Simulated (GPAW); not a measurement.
**Work function of 1T-FeClI monolayer at several levels**

Wanted: work functions and dipole of 1T-FeClI monolayer, with the cost of each level.

Calculated with GPAW 26.7.0; GPAW, PAW setups; layer in a repeated cell with vacuum, relaxation of atoms and in-plane cell, in the first sound run; inputs show where later runs differ.

## 1. Set-up

The cell holds 3 atoms: 1 I, 1 Fe and 1 Cl. Cell: a = 3.604 Å, b = 3.604 Å, c = 20.629 Å, α = 90.0°, β = 90.0°, γ = 120.0°. Vacuum lies along c.

Structure file:

```
I Fe Cl
1.0
     3.60398    0.00000    0.00000
    -1.80199    3.12114    0.00000
     0.00000    0.00000   20.62940
I Fe Cl
1 1 1
Direct
  0.66667 0.33333 0.43627
  0.00000 0.00000 0.51691
  0.33333 0.66667 0.56373
```

## 2. Relaxing the atoms

Forces are removed first; all later runs use this geometry.

File run.py:

```python
import json
import numpy as np
from ase import Atoms
from ase.filters import FrechetCellFilter
from ase.optimize import BFGS
from gpaw import GPAW, PW

slab = Atoms(
    ['I', 'Fe', 'Cl'],
    positions=[
        [1.80199, 1.04038, 9.00000],
        [0.00000, 0.00000, 10.66353],
        [-0.00000, 2.08076, 11.62938]],
    cell=[[3.60398, 0.0, 0.0], [-1.80199, 3.12114, 0.0], [0.0, 0.0, 20.6294]],
    pbc=[True, True, True],
    magmoms=[0.0, 4.0, 0.0])

slab.calc = GPAW(mode=PW(600), xc='PBE', kpts={'size': (9, 9, 1), 'gamma': True},
                 occupations={'name': 'fermi-dirac', 'width': 0.05}, nbands='160%',
                 convergence={'density': 1e-05}, maxiter=200,
                 symmetry={'tolerance': 1e-3}, txt='slab.txt')
result = {}
# The in-plane cell is free; stress needs a cell that repeats along all three vectors
path = []
opt = BFGS(FrechetCellFilter(slab, mask=[1, 1, 0, 0, 0, 1]), maxstep=0.2)
opt.attach(lambda: path.append((slab.get_potential_energy(), slab.positions.tolist(), slab.get_forces().tolist())))
result['relaxed'] = bool(opt.run(fmax=0.02, steps=45))
result['path'] = path
result['cell'] = slab.cell.tolist()
print('in-plane lattice', slab.cell.cellpar().round(4)[[0, 1, 5]])
energy = slab.get_potential_energy()
fermi = slab.calc.get_fermi_level()
v = slab.calc.get_electrostatic_potential().mean((0, 1)) - fermi
n = slab.calc.get_pseudo_density().mean((0, 1))
L = slab.cell[2, 2]
z = np.arange(len(v)) * L / len(v)
low, high = slab.positions[:, 2].min(), slab.positions[:, 2].max()
below, above = np.interp([low - 6.8, high + 6.8], z, v)
slopes = [np.interp(x, z, np.gradient(v, z)) for x in (low - 6.8, high + 6.8)]
eps = np.array([[slab.calc.get_eigenvalues(k, s) for k in range(len(slab.calc.get_ibz_k_points()))]
                for s in range(slab.calc.get_number_of_spins())]) - fermi
top, bottom = eps[eps < 0].max(), eps[eps > 0].min()
dipole = slab.get_dipole_moment()[2]
print(f'energy {energy:.4f} eV, Fermi level {fermi:.4f} eV, dipole {dipole:.5f} e A')
print(f'potential 6.8 A off the faces, from the Fermi level: lower {below:.4f} eV, upper {above:.4f} eV')
print(f'slope of the potential there: lower {slopes[0]:.5f}, upper {slopes[1]:.5f} eV/A')
print(f'nearest levels on the mesh: {top:.4f} and {bottom:.4f} eV')
print('magnetic moment', round(slab.get_magnetic_moment(), 3))
result.update(energy=energy, fermi=fermi, dipole=dipole, below=below, above=above, slopes=slopes, edges=[top, bottom],
              z=z.tolist(), v=v.tolist(), n=n.tolist(), positions=slab.positions.tolist(),
              forces=slab.get_forces(apply_constraint=False).tolist(), moments=slab.get_magnetic_moments().tolist())
json.dump(result, open('result.json', 'w'))
```

The run is started by

```bash
$ OMP_NUM_THREADS=1 OPENBLAS_NUM_THREADS=1 python run.py
```

Output:

```text
Step          Energy          fmax
BFGS:    0      -12.713641        2.291270
BFGS:    1      -12.930688        1.867995
BFGS:    2      -13.371188        0.413202
BFGS:    3      -13.391438        0.226223
BFGS:    4      -13.393493        0.176318
BFGS:    5      -13.394689        0.120494
BFGS:    6      -13.395875        0.061391
BFGS:    7      -13.396134        0.021511
BFGS:    8      -13.396137        0.008828
in-plane lattice [  3.8176   3.8176 120.    ]
energy -13.3849 eV, Fermi level -2.1881 eV, dipole -0.05217 e A
potential 6.8 A off the faces, from the Fermi level: lower 5.0237 eV, upper 5.1707 eV
slope of the potential there: lower -0.03626, upper -0.03626 eV/A
nearest levels on the mesh: -0.0239 and 0.0161 eV
magnetic moment 4.0
```

It took 12 min on 1 thread of Arm Neoverse V2, shared host; peak memory 0.63 GiB.

Numbers from this step:

```
dipole along the normal                    : -0.05217 e·Å
levels nearest the Fermi level on the mesh : -0.02386, 0.01605 eV from the Fermi level
site moments                               : 0.1598, 3.359, 0.07940 μB
sum of the site moments                    : 3.598 μB
```

Electrostatic potential energy of an electron (without an applied field's), less the Fermi level, planar mean against z:

z (Å), electrostatic potential energy of an electron (without an applied field's), less the Fermi level, planar mean (eV) and a bar from the least value:
```
        0        5.1 ##############################
        1        5.1 ##############################
        2        5.0 ##############################
        3        5.0 ##############################
        4        5.0 ##############################
        5        4.9 #############################
        6        4.9 #############################
        7        4.6 #############################
        8        0.1 #######################
        9      -16.9 
       10       -3.0 ###################
       11       -5.5 ###############
       12      -10.0 #########
       13        4.6 #############################
       14        5.3 ##############################
       15        5.3 ##############################
       16        5.3 ##############################
       17        5.2 ##############################
       18        5.2 ##############################
       19        5.2 ##############################
       20        5.1 ##############################
```

The pseudo valence density, planar mean oscillates, so the rows of the table below give means over windows of 1 Å about each position, cut where the curve ends. Its maxima inside the range that stand out by 2 % of the span (Å: e/Å³): 8.4: 0.301, 9.5: 0.342, 10.7: 0.670, 11.5: 0.434. Its minima: 8.8: 0.161, 10.0: 0.279, 11.2: 0.391.

Table of pseudo valence density, planar mean by z; means over each step:

```csv
z (Å),"pseudo valence density, planar mean (e/Å³)"
5,4.4e-5
6,8.9e-4
7,0.0178
8,0.186
9,0.247
10,0.365
11,0.494
12,0.357
13,0.0723
14,0.00269
15,9.9e-5
16,4.0e-6
```

Site moment by atom:

```csv
atom,site moment (μB)
I1,0.16
Fe2,3.36
Cl3,0.08
```

The relaxation lowered the energy of the cell by 0.678 eV (energies extrapolated to zero smearing; the optimiser's log prints free energies). The largest force left on a free atom is 0.0088 eV/Å.

## 3. The slab's potential

With the geometry fixed, the planar mean of the potential gives the vacuum level on each side.

This step: GPAW, PAW setups; slab in vacuum (GPAW 26.7.0).

The cell differs from the one that the last finished run ended in (c 20.629 → 20.976 Å).

run.py: that of step 2 with these lines changed.

```diff
@@ -3,4 +3,2 @@
 from ase import Atoms
-from ase.filters import FrechetCellFilter
-from ase.optimize import BFGS
 from gpaw import GPAW, PW
@@ -10,22 +8,15 @@
     positions=[
-        [1.80199, 1.04038, 9.00000],
-        [0.00000, 0.00000, 10.66353],
-        [-0.00000, 2.08076, 11.62938]],
-    cell=[[3.60398, 0.0, 0.0], [-1.80199, 3.12114, 0.0], [0.0, 0.0, 20.6294]],
-    pbc=[True, True, True],
+        [1.90881, 1.10205, 9.00000],
+        [-0.00000, 0.00000, 10.72422],
+        [-0.00000, 2.20410, 11.97636]],
+    cell=[[3.81762, 0.0, 0.0], [-1.90881, 3.30616, 0.0], [0.0, 0.0, 20.9764]],
+    pbc=[True, True, False],
     magmoms=[0.0, 4.0, 0.0])
 
-slab.calc = GPAW(mode=PW(600), xc='PBE', kpts={'size': (9, 9, 1), 'gamma': True},
+slab.calc = GPAW(mode=PW(400), xc='PBE', kpts={'size': (9, 9, 1), 'gamma': True},
                  occupations={'name': 'fermi-dirac', 'width': 0.05}, nbands='160%',
                  convergence={'density': 1e-05}, maxiter=200,
+                 poissonsolver={'dipolelayer': 'xy'},
                  symmetry={'tolerance': 1e-3}, txt='slab.txt')
 result = {}
-# The in-plane cell is free; stress needs a cell that repeats along all three vectors
-path = []
-opt = BFGS(FrechetCellFilter(slab, mask=[1, 1, 0, 0, 0, 1]), maxstep=0.2)
-opt.attach(lambda: path.append((slab.get_potential_energy(), slab.positions.tolist(), slab.get_forces().tolist())))
-result['relaxed'] = bool(opt.run(fmax=0.02, steps=45))
-result['path'] = path
-result['cell'] = slab.cell.tolist()
-print('in-plane lattice', slab.cell.cellpar().round(4)[[0, 1, 5]])
 energy = slab.get_potential_energy()
```

Output:

```text
energy -13.2391 eV, Fermi level -2.2405 eV, dipole -0.04029 e A
potential 6.8 A off the faces, from the Fermi level: lower 4.8154 eV, upper 5.3927 eV
slope of the potential there: lower -0.00003, upper 0.00002 eV/A
nearest levels on the mesh: -0.0239 and 0.0161 eV
magnetic moment 4.0
```

Wall time 50 s (1 thread); peak memory 0.26 GiB.

This step gave:

| Quantity | Value |
| --- | --- |
| dipole along the normal | -0.04029 e·Å |
| levels nearest the Fermi level on the mesh | -0.02395, 0.01611 eV from the Fermi level |
| upper work function | 5.393 eV |
| lower work function | 4.815 eV |
| site moments | 0.1589, 3.358, 0.07836 μB |
| sum of the site moments | 3.595 μB |

Table of electrostatic potential energy of an electron (without an applied field's), less the Fermi level, planar mean by z:

```csv
z (Å),"electrostatic potential energy of an electron (without an applied field's), less the Fermi level, planar mean (eV)"
0.0,5.10
0.5,4.82
1.0,4.82
1.5,4.82
2.0,4.82
2.5,4.82
3.0,4.82
3.5,4.82
4.0,4.82
4.5,4.82
5.0,4.81
5.5,4.81
6.0,4.81
6.5,4.78
7.0,4.65
7.5,4.08
8.0,1.61
8.5,-7.26
9.0,-18.0
9.5,-8.22
10.0,-2.44
10.5,-7.42
11.0,-7.08
11.5,-5.43
12.0,-12.3
12.5,-0.828
13.0,4.19
13.5,5.17
14.0,5.35
14.5,5.38
15.0,5.39
15.5,5.39
16.0,5.39
16.5,5.39
17.0,5.39
17.5,5.39
18.0,5.39
18.5,5.39
19.0,5.39
19.5,5.39
20.0,5.39
20.5,5.39
```

The pseudo valence density, planar mean oscillates, so the rows of the table below give means over windows of 1 Å about each position, cut where the curve ends. Its maxima inside the range that stand out by 2 % of the span (Å: e/Å³): 8.6: 0.301, 9.6: 0.336, 10.7: 0.679, 11.6: 0.430. Its minima: 9.0: 0.147, 10.1: 0.275, 11.3: 0.394.

Table of pseudo valence density, planar mean by z; means over each step:

z (Å), pseudo valence density, planar mean (e/Å³) and a bar:
```
        5      0.000 
        6      0.001 
        7      0.012 #
        8      0.154 #########
        9      0.240 ##############
       10      0.333 ###################
       11      0.514 ##############################
       12      0.378 ######################
       13      0.107 ######
       14      0.004 
       15      0.000 
       16      0.000
```

The potential is flat to 2.9e-5 eV/Å where it is read, so the vacuum is wide enough.

## 4. OptPBE vdW: xc = "optPBE-vdW"

The same geometry under optPBE-vdW, to see how far the functional moves the levels against the vacuum (the van der Waals functionals take revPBE setups).

run.py: that of step 3 with these lines changed.

```diff
@@ -15,3 +15,3 @@
 
-slab.calc = GPAW(mode=PW(400), xc='PBE', kpts={'size': (9, 9, 1), 'gamma': True},
+slab.calc = GPAW(mode=PW(400), xc='optPBE-vdW', kpts={'size': (9, 9, 1), 'gamma': True},
                  occupations={'name': 'fermi-dirac', 'width': 0.05}, nbands='160%',
```

Output:

```text
energy -43.2536 eV, Fermi level -2.4874 eV, dipole -0.04103 e A
potential 6.8 A off the faces, from the Fermi level: lower 5.1000 eV, upper 5.6879 eV
slope of the potential there: lower -0.00003, upper 0.00002 eV/A
nearest levels on the mesh: -0.0235 and 0.0157 eV
magnetic moment 4.0
```

Run time: 60 s. Hardware: 1 thread; peak memory 0.43 GiB.

This step gave:

| Property | Result |
| --- | --- |
| dipole along the normal | -0.04103 e·Å |
| levels nearest the Fermi level on the mesh | -0.02355, 0.01572 eV from the Fermi level |
| upper work function | 5.688 eV |
| lower work function | 5.100 eV |
| site moments | 0.1648, 3.347, 0.08034 μB |
| sum of the site moments | 3.592 μB |

Electrostatic potential energy of an electron (without an applied field's), less the Fermi level, planar mean against z:

```csv
z (Å),"electrostatic potential energy of an electron (without an applied field's), less the Fermi level, planar mean (eV)"
0,5.39
1,5.10
2,5.10
3,5.10
4,5.10
5,5.10
6,5.09
7,4.91
8,1.79
9,-17.9
10,-2.37
11,-6.95
12,-12.1
13,4.42
14,5.64
15,5.69
16,5.69
17,5.69
18,5.69
19,5.69
20,5.69
```

The pseudo valence density, planar mean oscillates, so the rows of the table below give means over windows of 1 Å about each position, cut where the curve ends. Its maxima inside the range that stand out by 2 % of the span (Å: e/Å³): 8.6: 0.301, 9.6: 0.336, 10.7: 0.681, 11.6: 0.430. Its minima: 9.0: 0.147, 10.1: 0.274, 11.3: 0.393.

Table of pseudo valence density, planar mean by z; means over each step:

```csv
z (Å),"pseudo valence density, planar mean (e/Å³)"
5,4.3e-5
6,7.3e-4
7,0.0122
8,0.154
9,0.240
10,0.332
11,0.514
12,0.378
13,0.107
14,0.00440
15,1.9e-4
16,8.3e-6
```

Site moment by atom:

```csv
atom,site moment (μB)
I1,0.16
Fe2,3.35
Cl3,0.08
```

Force by atom:

```csv
atom,x (eV/Å),y (eV/Å),z (eV/Å),size
I1,0.000,0.000,-0.239,0.239
Fe2,0.000,0.000,0.065,0.065
Cl3,0.000,0.000,0.174,0.174
```

The upper face's work function is 5.688 eV, against 5.393 eV in the first plane-wave PBE run at this geometry.

## 5. Self-consistent run: xc = "RPBE"

The same geometry under RPBE, to see how far the functional moves the levels against the vacuum.

run.py: that of step 4 with these lines changed.

```diff
@@ -15,3 +15,3 @@
 
-slab.calc = GPAW(mode=PW(400), xc='optPBE-vdW', kpts={'size': (9, 9, 1), 'gamma': True},
+slab.calc = GPAW(mode=PW(400), xc='RPBE', kpts={'size': (9, 9, 1), 'gamma': True},
                  occupations={'name': 'fermi-dirac', 'width': 0.05}, nbands='160%',
```

Output:

```text
energy -12.4498 eV, Fermi level -2.1258 eV, dipole -0.03957 e A
potential 6.8 A off the faces, from the Fermi level: lower 4.7107 eV, upper 5.2777 eV
slope of the potential there: lower -0.00003, upper 0.00002 eV/A
nearest levels on the mesh: -0.0181 and 0.0189 eV
magnetic moment 4.0
```

Elapsed: 49 s, on 1 thread; peak memory 0.26 GiB.

This step gave:

- dipole along the normal: -0.03957 e·Å
- levels nearest the Fermi level on the mesh: -0.01814, 0.01894 eV from the Fermi level
- upper work function: 5.278 eV
- lower work function: 4.711 eV
- site moments: 0.1564, 3.376, 0.07578 μB
- sum of the site moments: 3.608 μB

The electrostatic potential energy of an electron (without an applied field's), less the Fermi level, planar mean by z:

z (Å), electrostatic potential energy of an electron (without an applied field's), less the Fermi level, planar mean (eV) and a bar from the least value:
```
      0.0        5.0 ##############################
      0.5        4.7 #############################
      1.0        4.7 #############################
      1.5        4.7 #############################
      2.0        4.7 #############################
      2.5        4.7 #############################
      3.0        4.7 #############################
      3.5        4.7 #############################
      4.0        4.7 #############################
      4.5        4.7 #############################
      5.0        4.7 #############################
      5.5        4.7 #############################
      6.0        4.7 #############################
      6.5        4.7 #############################
      7.0        4.5 #############################
      7.5        4.0 ############################
      8.0        1.5 #########################
      8.5       -7.4 ##############
      9.0      -18.1 
      9.5       -8.3 #############
     10.0       -2.6 ####################
     10.5       -7.6 #############
     11.0       -7.2 ##############
     11.5       -5.6 ################
     12.0      -12.4 #######
     12.5       -1.0 ######################
     13.0        4.1 ############################
     13.5        5.0 ##############################
     14.0        5.2 ##############################
     14.5        5.3 ##############################
     15.0        5.3 ##############################
     15.5        5.3 ##############################
     16.0        5.3 ##############################
     16.5        5.3 ##############################
     17.0        5.3 ##############################
     17.5        5.3 ##############################
     18.0        5.3 ##############################
     18.5        5.3 ##############################
     19.0        5.3 ##############################
     19.5        5.3 ##############################
     20.0        5.3 ##############################
     20.5        5.3 ##############################
```

The upper face's work function is 5.278 eV, against 5.393 eV in the first plane-wave PBE run at this geometry.

## 6. Self-consistent run: xc = "LDA"

The same geometry under LDA, to see how far the functional moves the levels against the vacuum.

run.py: that of step 5 with these lines changed.

```diff
@@ -15,3 +15,3 @@
 
-slab.calc = GPAW(mode=PW(400), xc='RPBE', kpts={'size': (9, 9, 1), 'gamma': True},
+slab.calc = GPAW(mode=PW(400), xc='LDA', kpts={'size': (9, 9, 1), 'gamma': True},
                  occupations={'name': 'fermi-dirac', 'width': 0.05}, nbands='160%',
```

Output:

```text
energy -14.7357 eV, Fermi level -2.5220 eV, dipole -0.04209 e A
potential 6.8 A off the faces, from the Fermi level: lower 5.0705 eV, upper 5.6736 eV
slope of the potential there: lower -0.00003, upper 0.00002 eV/A
nearest levels on the mesh: -0.0064 and 0.0189 eV
magnetic moment 4.0
```

Elapsed: 49 s, on 1 thread; peak memory 0.25 GiB.

Numbers from this step:

- dipole along the normal: -0.04209 e·Å
- levels nearest the Fermi level on the mesh: -0.006371, 0.01887 eV from the Fermi level
- upper work function: 5.674 eV
- lower work function: 5.070 eV
- site moments: 0.1656, 3.314, 0.08517 μB
- sum of the site moments: 3.564 μB

Table of electrostatic potential energy of an electron (without an applied field's), less the Fermi level, planar mean by z:

```csv
z (Å),"electrostatic potential energy of an electron (without an applied field's), less the Fermi level, planar mean (eV)"
0,5.37
1,5.07
2,5.07
3,5.07
4,5.07
5,5.07
6,5.06
7,4.91
8,1.87
9,-17.7
10,-2.07
11,-6.72
12,-11.9
13,4.46
14,5.63
15,5.67
16,5.67
17,5.67
18,5.67
19,5.67
20,5.67
```

The upper face's work function is 5.674 eV, against 5.393 eV in the first plane-wave PBE run at this geometry.

## 7. Self-consistent run: xc = "revPBE"

The same geometry under revPBE, to see how far the functional moves the levels against the vacuum.

run.py: that of step 6 with these lines changed.

```diff
@@ -15,3 +15,3 @@
 
-slab.calc = GPAW(mode=PW(400), xc='LDA', kpts={'size': (9, 9, 1), 'gamma': True},
+slab.calc = GPAW(mode=PW(400), xc='revPBE', kpts={'size': (9, 9, 1), 'gamma': True},
                  occupations={'name': 'fermi-dirac', 'width': 0.05}, nbands='160%',
```

Output:

```text
energy -12.5184 eV, Fermi level -2.1357 eV, dipole -0.03941 e A
potential 6.8 A off the faces, from the Fermi level: lower 4.7136 eV, upper 5.2783 eV
slope of the potential there: lower -0.00003, upper 0.00002 eV/A
nearest levels on the mesh: -0.0193 and 0.0184 eV
magnetic moment 4.0
```

The job ended after 46 s (1 thread; peak memory 0.26 GiB).

Numbers from this step:

| Item | Value |
| --- | --- |
| dipole along the normal | -0.03941 e·Å |
| levels nearest the Fermi level on the mesh | -0.01929, 0.01839 eV from the Fermi level |
| upper work function | 5.278 eV |
| lower work function | 4.714 eV |
| site moments | 0.1567, 3.372, 0.07622 μB |
| sum of the site moments | 3.604 μB |

The upper face's work function is 5.278 eV, against 5.393 eV in the first plane-wave PBE run at this geometry.

[end of part 1 of 2]

[Logs are printed without paths, hosts, clocks, repeated set-up lines and the standing remarks that a program may print on its own settings, such as how far it seeks lower states.]

[Hosts, paths, dates, database ids (printed as entryN), source tags and the programs' standing remarks are cut or masked in the printed files.]
